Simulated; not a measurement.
# I(V) of Tc(0001) / 4.5 Å / 1 layer Pd(111) / 4.5 Å / Tc(0001)

Wanted: I(V), the biased transmission and the potential profile of Tc(0001) / 4.5 Å / 1 layer Pd(111) / 4.5 Å / Tc(0001).

Calculated with an electronic-structure code; plane-wave DFT, PBE, PAW files; density and current solved under bias between two reservoirs (Landauer), atoms on ideal sites; PAW set dft+soft_1.

**1. The starting structure**

The cell holds 25 atoms: 24 Tc and 1 Pd. Cell: a = 2.740 Å, b = 2.740 Å, c = 71.378 Å, α = 90.0°, β = 90.0°, γ = 120.0°. It derives from Tc and Pd. Regions: left lead, 12 atoms (12 Tc); right lead, 12 atoms (12 Tc); film, 1 atom (1 Pd). Vacuum lies along c.

**2. With a voltage probe of 50 meV**

The density is solved on a 8×8 mesh with one point along the slab's normal, since vacuum closes the cell; the transmission takes a finer 16×16 mesh, because tunnelling weighs small parts of the zone. The current is taken at 300 K, and the energy step of 0.036 eV resolves that Fermi function; the density is filled with the wider smearing of 0.1 eV, which the coarser mesh needs. The outer part of each lead acts as a reservoir. The middle film gets a voltage probe: a level width of 0.05 eV and a Fermi level of its own, at which no net current enters it.

File input.yaml:

```yaml
crystal:
  lattice:
    - [2.74, 0.0, 0.0]
    - [-1.37, 2.3729096064, 0.0]
    - [0.0, 0.0, 71.378]
  atoms:
    - { symbol: Tc, position: [0.3333333333, 0.6666666667, 0.0980694332] }
    - { symbol: Tc, position: [0.6666666667, 0.3333333333, 0.1288772451] }
    - { symbol: Tc, position: [0.3333333333, 0.6666666667, 0.159685057] }
    - { symbol: Tc, position: [0.6666666667, 0.3333333333, 0.190492869] }
    - { symbol: Tc, position: [0.3333333333, 0.6666666667, 0.2213006809] }
    - { symbol: Tc, position: [0.6666666667, 0.3333333333, 0.2521084928] }
    - { symbol: Tc, position: [0.3333333333, 0.6666666667, 0.2829163047] }
    - { symbol: Tc, position: [0.6666666667, 0.3333333333, 0.3137241167] }
    - { symbol: Tc, position: [0.3333333333, 0.6666666667, 0.3445319286] }
    - { symbol: Tc, position: [0.6666666667, 0.3333333333, 0.3753397405] }
    - { symbol: Tc, position: [0.3333333333, 0.6666666667, 0.4061475525] }
    - { symbol: Tc, position: [0.6666666667, 0.3333333333, 0.4369553644] }
    - { symbol: Pd, position: [0.0, 0.0, 0.5] }
    - { symbol: Tc, position: [0.6666666667, 0.3333333333, 0.5630446356] }
    - { symbol: Tc, position: [0.3333333333, 0.6666666667, 0.5938524475] }
    - { symbol: Tc, position: [0.6666666667, 0.3333333333, 0.6246602595] }
    - { symbol: Tc, position: [0.3333333333, 0.6666666667, 0.6554680714] }
    - { symbol: Tc, position: [0.6666666667, 0.3333333333, 0.6862758833] }
    - { symbol: Tc, position: [0.3333333333, 0.6666666667, 0.7170836953] }
    - { symbol: Tc, position: [0.6666666667, 0.3333333333, 0.7478915072] }
    - { symbol: Tc, position: [0.3333333333, 0.6666666667, 0.7786993191] }
    - { symbol: Tc, position: [0.6666666667, 0.3333333333, 0.809507131] }
    - { symbol: Tc, position: [0.3333333333, 0.6666666667, 0.840314943] }
    - { symbol: Tc, position: [0.6666666667, 0.3333333333, 0.8711227549] }
    - { symbol: Tc, position: [0.3333333333, 0.6666666667, 0.9019305668] }
kpoints:
  mp_grid: { grid: [8, 8, 1] }
hamiltonian:
  xc: pbe
  pseudopotentials: { kind: paw, paw: { Pd: "soft_1/Pd.paw" } }
scf:
  occupations: { method: fermi_dirac, width: 0.1 }
  max_iter: 80
output:
  current_voltage:
    leads: [[5, 7], [18, 20]]
    bias: [0.5]
    kmesh: [16, 16]
    de: 0.036
    electrode_ends: [11, 13]
    voltage_probe: { sites: [12, 12], broadening: 0.05 }
  write_potential: true
  write_density: true
  volumetric_format: npy
```

The run is started by

```
> dft run input.yaml --threads 4 --pin off --max-ram 15360MiB --backend cpu --events-out ev --progress --plain --runs-dir out
```

Numbers of over 12 decimals in the logs are rounded to 6 here.

The program printed:

```text
Engine: dft, aarch64-unknown-linux-gnu
Pseudopotentials: kind: paw
Pseudopotential: Tc, paw, valence charge 15, recommended cutoff 500 eV (normal), Tc.paw
Pseudopotential: Pd, paw, valence charge 18, recommended cutoff 420 eV (normal), soft_1/Pd.paw
Functional definition: PBE
  parameter kappa = 0.804
  parameter beta = 0.066725
  exchange = pbe_x(kappa = kappa, mu = beta*pi^2/3)
  correlation = pbe_c(beta = beta)
Crystal: 25 atoms, lattice volume = 464.084 Å³
Basis set: ecut = 500 eV, 11421 PW (Γ)
Bands: 227, of which v1, the nominal top of the filled ones, is band 189 counted from 1 (188 counted from 0)
Symmetry: 12 space group operations
Space group: P-6m2 (ITA 187), of the structure as read, at distance tolerance 7.7e-5 Å
k-points: 10 of 64 (time reversal used)
Non-local potential: Tc, projectors of the file, l = 0: 3, l = 1: 3, l = 2: 2, l = 3: 2
Non-local potential: Pd, projectors of the file, l = 0: 2, l = 1: 2, l = 2: 2, l = 3: 1
PAW form: soft (Blöchl's): semilocal exchange-correlation on the pseudo side does not see the compensation charge
PAW one-centre angular grid: Tc, 590 points (default); XC on 64 Gauss nodes
PAW one-centre angular grid: Pd, 590 points (default); XC on 64 Gauss nodes
Initial wavefunctions: pseudopotential atomic-orbital guess
Functional: x = pbe(κ = 0.804, μ = 0.219515), c = pbe(β = 0.066725)
SCF iter   1: F=—  HF=-136572.960694 eV  |F-HF|=—  |Δ(HF+E_count)|=         —  Δρ=2.12e-1  dr2=1.00e4  ethr=3.10e-3  ⟨swp⟩=6.6  Hψ=9404  notcnv=0  defer=1
preconditioner: auto → LDOS  [metal: Δε(μ)=0.007 eV  Ē_g=4.921 eV  σ=0.100 eV  W_gap=0.02  n_scr=58 (ndim 8)  ℏωp=23.0 eV  f_vac=0.186  D(μ)=23.18/eV (n_scr^D=266)  β→1.0]
SCF iter   2: F=—  HF=-156609.948901 eV  |F-HF|=—  |Δ(HF+E_count)|=    2.00e4  Δρ=2.37e0  dr2=3.56e6  ethr=3.10e-3  ⟨swp⟩=46.0  Hψ=157120  notcnv=11  defer=139  recentre
SCF iter   3: F=—  HF=-136527.014658 eV  |F-HF|=—  |Δ(HF+E_count)|=    2.01e4  Δρ=5.50e-2  dr2=2.84e2  ethr=3.10e-3  ⟨swp⟩=29.9  Hψ=57083  notcnv=0  defer=72
SCF iter   4: F=—  HF=-136522.953819 eV  |F-HF|=—  |Δ(HF+E_count)|=    4.06e0  Δρ=3.73e-2  dr2=4.09e1  ethr=3.10e-3  ⟨swp⟩=12.2  Hψ=15329  notcnv=0  defer=55
SCF iter   5: F=—  HF=-136521.794947 eV  |F-HF|=—  |Δ(HF+E_count)|=    1.16e0  Δρ=2.31e-2  dr2=3.97e0  ethr=3.10e-3  ⟨swp⟩=7.7  Hψ=6232  notcnv=0  defer=34
SCF iter   6: F=—  HF=-136521.560769 eV  |F-HF|=—  |Δ(HF+E_count)|=   2.34e-1  Δρ=1.93e-2  dr2=2.41e1  ethr=1.05e-3  ⟨swp⟩=4.4  Hψ=4840  notcnv=0  defer=34  recentre
SCF iter   7: F=—  HF=-136521.463744 eV  |F-HF|=—  |Δ(HF+E_count)|=   9.70e-2  Δρ=4.74e-3  dr2=4.32e-1  ethr=1.05e-3  ⟨swp⟩=3.8  Hψ=3495  notcnv=0  defer=24
SCF iter   8: F=—  HF=-136521.457522 eV  |F-HF|=—  |Δ(HF+E_count)|=   6.22e-3  Δρ=2.96e-3  dr2=6.73e-1  ethr=1.14e-4  ⟨swp⟩=3.0  Hψ=3125  notcnv=0  defer=18
SCF iter   9: F=—  HF=-136521.454583 eV  |F-HF|=—  |Δ(HF+E_count)|=   2.94e-3  Δρ=4.87e-4  dr2=5.43e-2  ethr=1.14e-4  ⟨swp⟩=1.5  Hψ=2311  notcnv=0  defer=14
SCF iter  10: F=—  HF=-136521.454487 eV  |F-HF|=—  |Δ(HF+E_count)|=   9.60e-5  Δρ=2.51e-4  dr2=4.73e-4  ethr=1.44e-5  ⟨swp⟩=1.9  Hψ=2417  notcnv=0  defer=14
SCF iter  11: F=—  HF=-136521.454440 eV  |F-HF|=—  |Δ(HF+E_count)|=   4.69e-5  Δρ=3.54e-5  dr2=1.39e-5  ethr=1.25e-7  ⟨swp⟩=4.0  Hψ=5106  notcnv=0  defer=14
SCF iter  12: F=—  HF=-136521.456185 eV  |F-HF|=—  |Δ(HF+E_count)|=   1.74e-3  Δρ=1.51e-5  dr2=1.93e-5  ethr=3.67e-9  ⟨swp⟩=4.3  Hψ=5327  notcnv=0  defer=14
SCF iter  13: F=—  HF=-136521.456185 eV  |F-HF|=—  |Δ(HF+E_count)|=   7.36e-9  Δρ=2.98e-6  dr2=6.44e-7  ethr=3.67e-9  ⟨swp⟩=1.4  Hψ=2397  notcnv=0  defer=14
SCF iter  14: F=-136521.456185 eV  HF=-136521.456185 eV  |F-HF|=2.10e-8  |Δ(HF+E_count)|=   8.29e-9  Δρ=8.51e-7  dr2=2.29e-8  ethr=2.65e-11  ⟨swp⟩=27.0  Hψ=14636  notcnv=0
SCF 1 converged in 14 iterations: F = -136521.456185 eV  dr2 = 2.29e-8
  greatest PAW one-centre occupation: 0.999 electrons in one spin orbital (limit 2), on the Pd atom at site 12 (counted from 0), in its partial waves of l = 0
bias +0 V, iteration  1: dr2 2.48e-1 eV, mean Fermi level 16.1457 eV
bias +0 V, iteration  2: dr2 3.04e-3 eV, mean Fermi level 16.1472 eV
bias +0 V, iteration  3: dr2 6.59e-5 eV, mean Fermi level 16.1475 eV
bias +0 V, iteration  4: dr2 1.14e-5 eV, mean Fermi level 16.1475 eV
bias +0 V, iteration  5: dr2 2.08e-6 eV, mean Fermi level 16.1476 eV
bias +0 V, iteration  6: dr2 5.98e-8 eV, mean Fermi level 16.1476 eV
transmission: 147 of 1470 steps passed
transmission: 294 of 1470 steps passed
[...]
transmission: 1470 of 1470 steps passed
bias +0.5 V, iteration  1: dr2 9.67e2 eV, mean Fermi level 16.1540 eV
bias +0.5 V, iteration  2: dr2 9.38e0 eV, mean Fermi level 16.1439 eV
bias +0.5 V, iteration  3: dr2 3.32e-1 eV, mean Fermi level 16.1470 eV
bias +0.5 V, iteration  4: dr2 4.61e-3 eV, mean Fermi level 16.1484 eV
bias +0.5 V, iteration  5: dr2 2.54e-4 eV, mean Fermi level 16.1486 eV
bias +0.5 V, iteration  6: dr2 2.86e-5 eV, mean Fermi level 16.1486 eV
bias +0.5 V, iteration  7: dr2 2.81e-6 eV, mean Fermi level 16.1486 eV
bias +0.5 V, iteration  8: dr2 4.43e-7 eV, mean Fermi level 16.1486 eV
bias +0.5 V, iteration  9: dr2 4.17e-9 eV, mean Fermi level 16.1486 eV
transmission: 147 of 1470 steps passed
transmission: 294 of 1470 steps passed
[...]
transmission: 1470 of 1470 steps passed
bias +0.5 V, iteration  1: dr2 9.09e0 eV, mean Fermi level 16.1620 eV
bias +0.5 V, iteration  2: dr2 5.17e-2 eV, mean Fermi level 16.1578 eV
bias +0.5 V, iteration  3: dr2 1.91e-2 eV, mean Fermi level 16.1585 eV
bias +0.5 V, iteration  4: dr2 1.41e-3 eV, mean Fermi level 16.1584 eV
bias +0.5 V, iteration  5: dr2 4.63e-5 eV, mean Fermi level 16.1586 eV
bias +0.5 V, iteration  6: dr2 3.38e-6 eV, mean Fermi level 16.1585 eV
bias +0.5 V, iteration  7: dr2 4.48e-6 eV, mean Fermi level 16.1584 eV
bias +0.5 V, iteration  8: dr2 1.26e-7 eV, mean Fermi level 16.1585 eV
bias +0.5 V, iteration  9: dr2 2.83e-8 eV, mean Fermi level 16.1585 eV
transmission: 147 of 1470 steps passed
transmission: 294 of 1470 steps passed
[...]
transmission: 1470 of 1470 steps passed
bias +0.5 V, iteration  1: dr2 1.37e0 eV, mean Fermi level 16.1533 eV
bias +0.5 V, iteration  2: dr2 1.77e-1 eV, mean Fermi level 16.1546 eV
bias +0.5 V, iteration  3: dr2 4.33e-3 eV, mean Fermi level 16.1531 eV
bias +0.5 V, iteration  4: dr2 4.69e-4 eV, mean Fermi level 16.1529 eV
bias +0.5 V, iteration  5: dr2 5.20e-6 eV, mean Fermi level 16.1528 eV
bias +0.5 V, iteration  6: dr2 1.51e-6 eV, mean Fermi level 16.1528 eV
bias +0.5 V, iteration  7: dr2 9.34e-8 eV, mean Fermi level 16.1528 eV
transmission: 147 of 1470 steps passed
transmission: 294 of 1470 steps passed
[...]
transmission: 1470 of 1470 steps passed
WARN: The output density's exchange-correlation potential varies sharply where the density is thin. Do not read a vacuum level from v_tot or v_xc, or from such a field of the output density. On a cell that repeats whose density bears no net charge and no dipole along the vacuum's axis use v_es (v_loc + v_h of the components); under efield.dipole_correction with no amplitude use v_es + v_field, which holds any externa [...]
SCF converged after 14 iterations
Free energy (F): -136521.456185 eV
Harris-Foulkes:  -136521.456185 eV  (|F-HF|=2.10e-8)
Internal energy: -136520.607799 eV  (E = F + TS)
E sigma→0 (E₀):  -136521.031992 eV
Entropy (-TS):   -0.848385 eV (-33.935 meV/atom)
Fermi energy:    16.140852 eV
--- Per-component energies (eV) ---
  E_band       = -3592.360318
  E_kinetic    = 15410.967024
  E_local      = -524397.781694  (includes V_loc(G=0)·N_el)
  E_nonlocal   = 7237.072833
  E_hartree    = 254359.438725
  E_xc         = -5880.290687
  E_vxc        = -7245.668028  (∫ρ·V_xc dr)
  E_paw        = -82490.040663  (= ΣΔE_a)
  E_vpaw       = -3315.769008  (= ΣTr[D̂ρ^β])
  E_aug_tail   = -0.000553  (compensation charges beyond the density's cutoff)
  E_ewald      = 199240.027215
  E_smearing   = -0.848385  (= −TS)
  E_closure    = 0.000000  (closes the sum)
  Σ components = -136521.456185   (vs F -136521.456185, Δ=0.00e0)
--- Band table (eV; the first three rows and the last of 10) ---
  k-point 0: bands = [... 185 lower, 15.1396, 15.1396, 15.1396, 15.2460, 15.2460, 15.2460, 15.2460, 15.4783, ... 34 higher]
  k-point 1: bands = [... 185 lower, 15.2885, 15.3220, 15.3280, 15.3287, 15.4241, 15.4241, 15.4631, 15.4896, ... 34 higher]
  k-point 2: bands = [... 185 lower, 15.6042, 15.6113, 15.6996, 15.6997, 15.9063, 15.9381, 15.9381, 16.1755, ... 34 higher]
  k-point 9: bands = [... 185 lower, 16.0003, 16.0003, 16.1004, 16.1004, 16.2758, 16.2759, 16.5999, 16.6001, ... 34 higher]
--- Current–voltage curve ---
  leads      : [5, 7] from 7.00 to 31.19 and [18, 20] from 40.19 to 64.38 Å, reservoirs outside 22.39 and 48.98
  electrodes : end at 31.19 and 40.19 Å
  density    : 375 bands, filled at a thermal energy of 1.000e-1 eV; current at 300 K
  bias (V)   current (A)   every other point   every other energy   edges, levels   drop (V)   electrons moved   misfit (meV)   iterations
        +0      0.0000e0            0.0000e0             0.0000e0        0.0000e0     +0.000            0.00e0           53.5   6
      +0.5     2.2549e-6           1.7497e-6            2.2626e-6       4.7473e-8     +0.470           2.93e-3           62.6   25
  At 0 V the conductance is 4.8142e-6 S, 7.4044e13 S/m².
```

Wall time 32 min (4 threads of Arm Neoverse V1, shared host); peak memory 5.4 GiB; 1.6 h of CPU time.

Numbers from this step:

```
free energy                               : -136521.4562 eV
energy at zero smearing                   : -136521.0320 eV
Fermi energy                              : 16.14 eV
conductance at 0 V                        : 7.40e13 S/m²
conductance at 0 V per cell               : 0.06213 G₀
current at 0.5 V                          : 2.25e-6 A
voltage drop at 0.5 V                     : 0.4696 V
cell area                                 : 6.502 Å²
I/V at the lowest positive bias, per cell : 0.05820 G₀
```

Cell area 6.502 Å². Table of current through one cell, I by bias:

```tsv
bias (V)	current through one cell, I (μA)
0.000	0
0.500	2.25
```

Curves for up to five of the biases; the window between the two Fermi levels is ±V/2. Transmission per spin, zone mean against energy, zero at the mean Fermi level; read off at these points:

```tsv
energy (eV)	0 V	0.5 V
-0.540	-	0.0288
-0.504	-	0.0252
-0.432	-	0.0394
-0.396	-	0.0406
-0.324	-	0.0489
-0.288	0.0562	0.0405
-0.216	0.0396	0.0339
-0.180	0.0591	0.0398
-0.144	0.0816	0.0485
-0.072	0.0464	0.0311
-0.036	0.0416	0.0205
0.000	0.0688	0.0197
0.036	0.0519	0.0277
0.072	0.0697	0.0556
0.144	0.0807	0.0464
0.180	0.0878	0.0408
0.216	0.0894	0.0377
0.288	0.0819	0.0428
0.324	-	0.0469
0.396	-	0.0277
0.432	-	0.0245
0.504	-	0.0339
0.540	-	0.0378
```

Table of open channels of the leads at 0 V, zone mean by energy, zero at the Fermi level:

```tsv
energy (eV)	channels left	channels right
-0.288	1.52	1.52
-0.252	1.56	1.56
-0.216	1.61	1.61
-0.180	1.52	1.52
-0.144	1.56	1.56
-0.108	1.52	1.52
-0.072	1.38	1.38
-0.036	1.38	1.38
0.000	1.55	1.55
0.036	1.59	1.59
0.072	1.45	1.45
0.108	1.55	1.55
0.144	1.52	1.52
0.180	1.41	1.41
0.216	1.41	1.41
0.252	1.41	1.41
0.288	1.45	1.45
```

Table of Hartree potential energy less that at 0 V, planar mean, 0.5 V by z:

```tsv
z (Å)	Hartree potential energy less that at 0 V, planar mean, 0.5 V (eV)
2.5	0.128
5.0	0.240
7.5	0.255
10.0	0.255
12.5	0.255
15.0	0.253
17.5	0.250
20.0	0.245
22.5	0.245
25.0	0.232
27.5	0.228
30.0	0.219
32.5	0.137
35.0	-0.0636
37.5	-0.0775
40.0	-0.202
42.5	-0.219
45.0	-0.226
47.5	-0.229
50.0	-0.234
52.5	-0.236
55.0	-0.241
57.5	-0.243
60.0	-0.245
62.5	-0.245
65.0	-0.246
67.5	-0.183
70.0	-0.0620
```

The biased cycles converged, and the potential of a lead differs from one period to the next by at most 63 meV, more than the few hundredths of an eV wanted.

By hand: at 0.5 V the transmission averages 0.0385 per spin between −V/2 and V/2, so I ≈ G0 T V = 7.748×10⁻⁵ S × 0.0385 × 0.5 V = 1.5e-6 A, against 2.3e-6 A from the program's sum. The listed transmission is the coherent part alone; the rest of the current passes by way of the voltage probe.

[end of part 1 of 2]

[Logs are printed without paths, hosts, clocks, repeated set-up lines and the standing remarks that a program may print on its own settings, such as how far it seeks lower states.]

[Hosts, paths, dates, database ids (printed as entryN), source tags and the programs' standing remarks are cut or masked in the printed files.]
